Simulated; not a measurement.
Records of electronic-structure calculations.

```
Simulated STM of Cu(110)-(2x1)-S, longbridge site
1.0
     3.61000    0.00000    0.00000
     0.00000    5.10531    0.00000
     0.00000    0.00000   23.71265
Cu S
10 1
Direct
  0.00000 0.00000 0.35846
  0.00000 0.50000 0.35846
  0.50000 0.25000 0.41228
  0.50000 0.75000 0.41228
  0.00000 0.00000 0.46493
  0.00000 0.50000 0.46698
  0.50000 0.25105 0.52112
  0.50000 0.74895 0.52112
  0.00000 0.00000 0.57212
  0.00000 0.50000 0.57319
  0.50000 0.00000 0.62006
# method: plane-wave DFT, PBE, built-in PAW; Tersoff-Hamann images (and 1 further level or step)
# program: unnamed code
# settings of one run: cutoff 420 eV, 16×12×1 k-mesh, Fermi-Dirac occupations, smearing width 0.05 eV, surface Cu(110)-(2x1)-S, longbridge site, biases (-0.3, -1, -2, 0.3, 1, 2) V, heights (3, 5) Å
# cost: 4 runs, 23 min in all on 4 threads of Arm Neoverse N1, shared host (the runs of this entry)
# notes: The program’s warnings: xc potential rough in thin density. The in-plane cell was held at the value typed in, not relaxed.
# work function: 5.13 eV
# filled states, sample bias -0.3 V, setpoint the mean density at 3 Å: corrugation 0.82 Å, highest over S
# filled states, sample bias -0.3 V, setpoint the mean density at 5 Å: corrugation 0.29 Å, highest over S
# filled states, sample bias -1 V, setpoint the mean density at 3 Å: corrugation 0.97 Å, highest over S
# filled states, sample bias -1 V, setpoint the mean density at 5 Å: corrugation 0.43 Å, highest over S
# filled states, sample bias -2 V, setpoint the mean density at 3 Å: corrugation 0.82 Å, highest over S
# filled states, sample bias -2 V, setpoint the mean density at 5 Å: corrugation 0.41 Å, highest over S
# empty states, sample bias +0.3 V, setpoint the mean density at 3 Å: corrugation 1.0 Å, highest over S
# empty states, sample bias +0.3 V, setpoint the mean density at 5 Å: corrugation 0.35 Å, highest over S
# empty states, sample bias +1 V, setpoint the mean density at 3 Å: corrugation 1.1 Å, highest over S
# empty states, sample bias +1 V, setpoint the mean density at 5 Å: corrugation 0.42 Å, highest over S
# empty states, sample bias +2 V, setpoint the mean density at 3 Å: corrugation 0.73 Å, highest over S
# empty states, sample bias +2 V, setpoint the mean density at 5 Å: corrugation 0.31 Å, highest over S
```

[Logs are printed without paths, hosts, clocks, repeated set-up lines and the standing remarks that a program may print on its own settings, such as how far it seeks lower states.]

[Hosts, paths, dates, database ids (printed as entryN), source tags and the programs' standing remarks are cut or masked in the printed files.]
